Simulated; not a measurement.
Computed results, one entry a study.

### Li4BCl: relaxing a made-up structure

It takes space group R-3m (No. 166, trigonal). The conventional cell has a = 3.836 Å, b = 3.836 Å, c = 22.166 Å, α = 90.00°, β = 90.00°, γ = 120.00°. Nearest to Cl lie 8 Li at 2.59 to 3.02 Å. B has 8 Li at 2.31 to 2.34 Å nearest. Li has 3 B at 2.31 Å and 6 Li at 2.59 to 2.77 Å and 1 Cl at 3.02 Å nearest. Nearest to Li lie 1 B at 2.34 Å and 3 Cl at 2.59 Å. Farther neighbours and most contacts between anions are not listed.

```xyz
6
Lattice="1.9179 1.1073 7.3886 -1.9179 1.1073 7.3886 0.0000 -2.2146 7.3886" Properties=species:S:1:pos:R:3 pbc="T T T"
Cl    0.0000    0.0000   11.0829
B     0.0000    0.0000    0.0000
Li    0.0000    0.0000    8.0607
Li    0.0000    0.0000   14.1051
Li    0.0000    0.0000    2.3417
Li    0.0000    0.0000   19.8241
```

```
method               : DFT, PBE, plane-wave PAW, files of the set soft_1, scalar-relativistic, no spin, cell and ions relaxed at zero pressure; PAW set soft_1 (and 1 further level or step)
program              : unnamed code
settings of one run  : cutoff 420 eV, 9×9×9 k-mesh, Fermi-Dirac occupations, smearing width 0.05 eV, PAW set soft 1
cost                 : 2 runs, 23 s in all on 4 threads of Arm Neoverse V2, shared host (the runs of this entry)
notes                : Bands cross the Fermi level, so it is a metal or semimetal at this level.
space group, relaxed : R-3m
conventional cell    : a = 3.836, b = 3.836, c = 22.166 Å; α = 90.0°, β = 90.0°, γ = 120.0°
volume per atom      : 15.69 Å³ (guess 11.41)
```

Li4BCl relaxes to R-3m with a = 3.836, b = 3.836 and c = 22.166 Å. The guessed volume was 27 % too small.

[Logs are printed without paths, hosts, clocks, repeated set-up lines and the standing remarks that a program may print on its own settings, such as how far it seeks lower states.]

[Hosts, paths, dates, database ids (printed as entryN), source tags and the programs' standing remarks are cut or masked in the printed files.]
